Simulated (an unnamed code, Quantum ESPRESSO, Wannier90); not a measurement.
# Ballistic channels from Wannier functions: straight Ti chain, spacing 2.48 Å, part 2 of 5

Aim: a Wannier model and the conductance steps that follow from it, for this wire: straight Ti chain, spacing 2.48 Å.

Quantum ESPRESSO 7.5 and Wannier90 3.1.0; plane-wave DFT, PBE, GBRV ultrasoft pseudopotentials; cross-check by the unnamed code with PAW datasets.

So far. Step 2 (Self-consistent run): The run needed 16 iterations to bring the estimated error under 1e-07 Ry.

**4. Neighbour list from wannier90 -pp**

Level of this step: maximally localised Wannier functions and ballistic conductance; plane-wave DFT, PBE, GBRV ultrasoft pseudopotentials (Wannier90).

The .win file sets projections and windows: states in the frozen window are kept exactly, the outer window gives room to disentangle.

The input, wan.win:

```
num_wann = 9
num_bands = 21
num_iter = 200
num_print_cycles = 20
conv_tol = 1e-8
conv_window = 5
guiding_centres = true
dis_num_iter = 1500
dis_conv_tol = 1e-8
dis_win_min = -12.5179
dis_win_max = 7.4821
dis_froz_max = -0.0179
search_shells = 120
fermi_energy = -1.5179

transport = true
transport_mode = bulk
one_dim_axis = z
dist_cutoff = 17.29
dist_cutoff_mode = one_dim
tran_win_min = -4.0
tran_win_max = 2.0
tran_energy_step = 0.02

bands_plot = true
bands_num_points = 96
begin kpoint_path
G 0.0 0.0 0.0 Z 0.0 0.0 0.5
end kpoint_path

begin projections
Ti:s;p;d
end projections

begin unit_cell_cart
ang
  8.0000000000 0.0000000000 0.0000000000
  0.0000000000 8.0000000000 0.0000000000
  0.0000000000 0.0000000000 2.4840000000
end unit_cell_cart

begin atoms_frac
  Ti 0.0000000000 0.0000000000 0.0000000000
end atoms_frac

mp_grid = 1 1 14
begin kpoints
  0.0 0.0 0.0000000000
  0.0 0.0 0.0714285714
  0.0 0.0 0.1428571429
  0.0 0.0 0.2142857143
  0.0 0.0 0.2857142857
  0.0 0.0 0.3571428571
  0.0 0.0 0.4285714286
  0.0 0.0 0.5000000000
  0.0 0.0 0.5714285714
  0.0 0.0 0.6428571429
  0.0 0.0 0.7142857143
  0.0 0.0 0.7857142857
  0.0 0.0 0.8571428571
  0.0 0.0 0.9285714286
end kpoints
```

Run with:

```bash
OMP_NUM_THREADS=1 wannier90.x -pp wan > wan.pp.log
```

Output:

```text
+---------------------------------------------------+
             |                                                   |
             |                   WANNIER90                       |
             |                                                   |
             +---------------------------------------------------+
             |                                                   |
             |        Welcome to the Maximally-Localized         |
             |        Generalized Wannier Functions code         |
             |                             |
             |                                                   |
             |                                                   |
             |  Wannier90 Developer Group:                       |
             |    Giovanni Pizzi    (EPFL)                       |
             |    Valerio Vitale    (Cambridge)                  |
             |    David Vanderbilt  (Rutgers University)         |
             |    Nicola Marzari    (EPFL)                       |
             |    Ivo Souza         (Universidad del Pais Vasco) |
             |    Arash A. Mostofi  (Imperial College London)    |
             |    Jonathan R. Yates (University of Oxford)       |
             |                                                   |
             |  For the full list of Wannier90 3.x authors,      |
             |  please check the code documentation and the      |
             |  README on the GitHub page of the code            |
             |                                                   |
             |                                                   |
             |  Please cite                                      |
             |                                                   |
             |  [ref] "Wannier90 as a community code:            |
             |        new features and applications",            |
             |        G. Pizzi et al., J. Phys. Cond. Matt. 32,  |
             |        165902 (2020).                             |
             |            |
             |                                                   |
             |  in any publications arising from the use of      |
             |  this code. For the method please cite            |
             |                                                   |
             |  [ref] "Maximally Localized Generalised Wannier   |
             |         Functions for Composite Energy Bands"     |
             |         N. Marzari and D. Vanderbilt              |
             |         Phys. Rev. B 56 12847 (1997)              |
             |                                                   |
             |  [ref] "Maximally Localized Wannier Functions     |
             |         for Entangled Energy Bands"               |
             |         I. Souza, N. Marzari and D. Vanderbilt    |
             |         Phys. Rev. B 65 035109 (2001)             |
             |                                                   |
             |                                                   |
             | Copyright (c) 1996-2020                           |
             |        The Wannier90 Developer Group and          |
             |        individual contributors                    |
             |                                                   |
             |      Release: 3.1.0        5th March    2020      |
             |                                                   |
             | This program is free software; you can            |
             | redistribute it and/or modify it under the terms  |
             | of the GNU General Public License as published by |
             | the Free Software Foundation; either version 2 of |
             | the License, or (at your option) any later version|
             |                                                   |
             | This program is distributed in the hope that it   |
             | will be useful, but WITHOUT ANY WARRANTY; without |
             | even the implied warranty of MERCHANTABILITY or   |
             | FITNESS FOR A PARTICULAR PURPOSE. See the GNU     |
             | General Public License for more details.          |
             |                                                   |
             | You should have received a copy of the GNU General|
             | Public License along with this program; if not,   |
             | write to the Free Software Foundation, Inc.,      |
             | 675 Mass Ave, Cambridge, MA 02139, USA.           |
             |                                                   |
             +---------------------------------------------------+
[date or host left out]
             +---------------------------------------------------+

 ******************************************************************************
 * -> Using CODATA 2006 constant values                                       *
 *    (                      *
 * -> Using Bohr value from CODATA                                            *
 ******************************************************************************

 Running in serial (with parallel executable)

                                    ------
                                    SYSTEM
                                    ------

                              Lattice Vectors (Ang)
                    a_1     8.000000   0.000000   0.000000
                    a_2     0.000000   8.000000   0.000000
                    a_3     0.000000   0.000000   2.484000

                   Unit Cell Volume:     158.97600  (Ang^3)

                        Reciprocal-Space Vectors (Ang^-1)
                    b_1     0.785398   0.000000   0.000000
                    b_2     0.000000   0.785398   0.000000
                    b_3     0.000000   0.000000   2.529463

 *----------------------------------------------------------------------------*
 |   Site       Fractional Coordinate          Cartesian Coordinate (Ang)     |
 +----------------------------------------------------------------------------+
 | Ti   1   0.00000   0.00000   0.00000   |    0.00000   0.00000   0.00000    |
 *----------------------------------------------------------------------------*
                                ------------
                                K-POINT GRID
                                ------------

             Grid size =  1 x  1 x 14      Total points =   14

 *---------------------------------- MAIN ------------------------------------*
 |  Number of Wannier Functions               :                 9             |
 |  Number of Objective Wannier Functions     :                 9             |
[...]
|  Write on-site energies <0n|H|0n> to file  :                 F             |
 |  Use guiding centre to control phases      :                 T             |
 |  Use phases for initial projections        :                 F             |
 |  Iterations before starting guiding centres:                 0             |
 |  Iterations between using guiding centres  :                 1             |
 *----------------------------------------------------------------------------*
 *------------------------------- DISENTANGLE --------------------------------*
 |  Using band disentanglement                :                 T             |
 |  Total number of iterations                :              1500             |
 |  Mixing ratio                              :             0.500             |
 |  Convergence tolerence                     :         1.000E-08             |
 |  Convergence window                        :                 3             |
 *----------------------------------------------------------------------------*
 *-------------------------------- PLOTTING ----------------------------------*
 |  Plotting interpolated bandstructure       :                 T             |
 |   Number of K-path sections                :                 1             |
 |   Divisions along first K-path section     :                96             |
 |   Output format                            :           gnuplot             |
 |   Output mode                              :               s-k             |
 *----------------------------------------------------------------------------*
 |   K-space path sections:                                                   |
 |    From: G       0.000  0.000  0.000     To: Z       0.000  0.000  0.500   |
 *----------------------------------------------------------------------------*
 *------------------------------- TRANSPORT ----------------------------------*
 |  Transport mode                            :              bulk             |
 |   Hamiltonian from external files          :                 F             |
 |   System extended in                       :                 z             |
 |   Centre of the unit cell to which WF are translated (fract. coords):      |
 |                                       0.000000,    0.000000,    0.000000   |
 |  Fermi energy (eV)                         :            -1.518             |
 *----------------------------------------------------------------------------*

 *---------------------------------- K-MESH ----------------------------------*
 +----------------------------------------------------------------------------+
 |                    Distance to Nearest-Neighbour Shells                    |
 |                    ------------------------------------                    |
 |          Shell             Distance (Ang^-1)          Multiplicity         |
 |          -----             -----------------          ------------         |
 |             1                   0.180676                      2            |
 |             2                   0.361352                      2            |
 |             3                   0.542028                      2            |
 |             4                   0.722704                      2            |
 |             5                   0.785398                      4            |
 |             6                   0.805912                      8            |
 |             7                   0.864538                      8            |
 |             8                   0.903380                      2            |
 |             9                   0.954277                      8            |
 |            10                   1.067310                      8            |
 |            11                   1.084055                      2            |
 |            12                   1.110721                      4            |
 |            13                   1.125320                      8            |
 |            14                   1.168022                      8            |
 |            15                   1.197057                      8            |
 |            16                   1.235919                      8            |
[...]
|           113                   2.969180                      8            |
 |           114                   2.972398                     16            |
 |           115                   2.977513                      8            |
 |           116                   2.980721                      8            |
 |           117                   2.995607                      8            |
 |           118                   3.032199                     16            |
 |           119                   3.071300                     16            |
 |           120                   3.071490                      2            |
 +----------------------------------------------------------------------------+
 | The b-vectors are chosen automatically                                     |
 | The following shells are used:   1,  5                                     |
 +----------------------------------------------------------------------------+
 |                        Shell   # Nearest-Neighbours                        |
 |                        -----   --------------------                        |
 |                          1               2                                 |
 |                          5               4                                 |
 +----------------------------------------------------------------------------+
 | Completeness relation is fully satisfied [Eq. (B1), PRB 56, 12847 (1997)]  |
 +----------------------------------------------------------------------------+
 |                  b_k Vectors (Ang^-1) and Weights (Ang^2)                  |
 |                  ----------------------------------------                  |
 |            No.         b_k(x)      b_k(y)      b_k(z)        w_b           |
 |            ---        --------------------------------     --------        |
 |             1         0.000000    0.000000    0.180676    15.316852        |
 |             2         0.000000    0.000000   -0.180676    15.316852        |
 |             3         0.785398    0.000000    0.000000     0.810569        |
 |             4         0.000000    0.785398    0.000000     0.810569        |
 |             5         0.000000   -0.785398    0.000000     0.810569        |
 |             6        -0.785398    0.000000    0.000000     0.810569        |
 +----------------------------------------------------------------------------+
 |                           b_k Directions (Ang^-1)                          |
 |                           -----------------------                          |
 |            No.           x           y           z                         |
 |            ---        --------------------------------                     |
 |             1         0.000000    0.000000    0.180676                     |
 |             2         0.785398    0.000000    0.000000                     |
 |             3         0.000000    0.785398    0.000000                     |
 +----------------------------------------------------------------------------+

 *============================================================================*

 Starting a new Wannier90 calculation ...

 Exiting... wan.nnkp written.
```

**5. Overlaps and projections**

pw2wannier90.x computes the overlaps between neighbouring k-points and the projections.

The input, wan.p2w.in:

```
&inputpp
  prefix = 'nscf'
  outdir = './out'
  seedname = 'wan'
  write_mmn = .true.
  write_amn = .true.
  write_unk = .false.
/
```

Run with:

```bash
OMP_NUM_THREADS=1 mpirun -n 2 pw2wannier90.x -in wan.p2w.in > wan.p2w.out
```

Output:

```text
[banner, memory and clock lines left out]
Program PW2WANNIER v.7.5 starts

          URL

     Reading nscf_save data

     ./out/nscf.save/

     IMPORTANT: XC functional enforced from input :
     Exchange-correlation= PBE
                           (   1   4   3   4   0   0   0)
     Any further DFT definition will be discarded
     Please, verify this is what you really want

     Check: negative core charge=   -0.000005

     negative rho (up, down):  1.822E-03 0.000E+00
     Reading collected, re-writing distributed wavefunctions

      Spin CASE ( default = unpolarized )

  Wannier mode is: standalone

  -----------------
  *** Reading nnkp
  -----------------

  Checking info from wannier.nnkp file

  - Real lattice is ok
  - Reciprocal lattice is ok
  - K-points are ok
  - Number of wannier functions is ok (  9)
  - All guiding functions are given

  Projections:
    0.000000    0.000000    0.000000  0  1  1    1.000000
    0.000000    0.000000    0.000000  1  1  1    1.000000
    0.000000    0.000000    0.000000  1  2  1    1.000000
    0.000000    0.000000    0.000000  1  3  1    1.000000
    0.000000    0.000000    0.000000  2  1  1    1.000000
    0.000000    0.000000    0.000000  2  2  1    1.000000
    0.000000    0.000000    0.000000  2  3  1    1.000000
    0.000000    0.000000    0.000000  2  4  1    1.000000
    0.000000    0.000000    0.000000  2  5  1    1.000000

  Reading data about k-point neighbours

  All neighbours are found

  Opening pp-files

  *** Compute  A projections

  Number of local k points =       14
       1       2       3       4       5       6       7       8       9      10
      11      12      13      14
  AMN calculated

  ---------------
  *** Compute  M
  ---------------

  Number of local k points =       14
       1       2       3       4       5       6       7       8       9      10
      11      12      13      14
  MMN calculated

  *** Orbital terms are not computed

  *** SHC terms are not computed

  ----------------
  *** Write bands
  ----------------

  *** Plot info is not printed

  *** Parity info is not printed

  ------------
  *** Stop pp
  ------------

     Internal routines:
```

[end of part 2 of 5]

[Logs are printed without paths, hosts, clocks, repeated set-up lines and the standing remarks that a program may print on its own settings, such as how far it seeks lower states.]

[Hosts, paths, dates, database ids (printed as entryN), source tags and the programs' standing remarks are cut or masked in the printed files.]

[Maps of the electrostatic potential energy from the unnamed code leave out the sawtooth potential of an applied field or a dipole correction, so their vacuum need not be flat; planar profiles and work functions include it.]
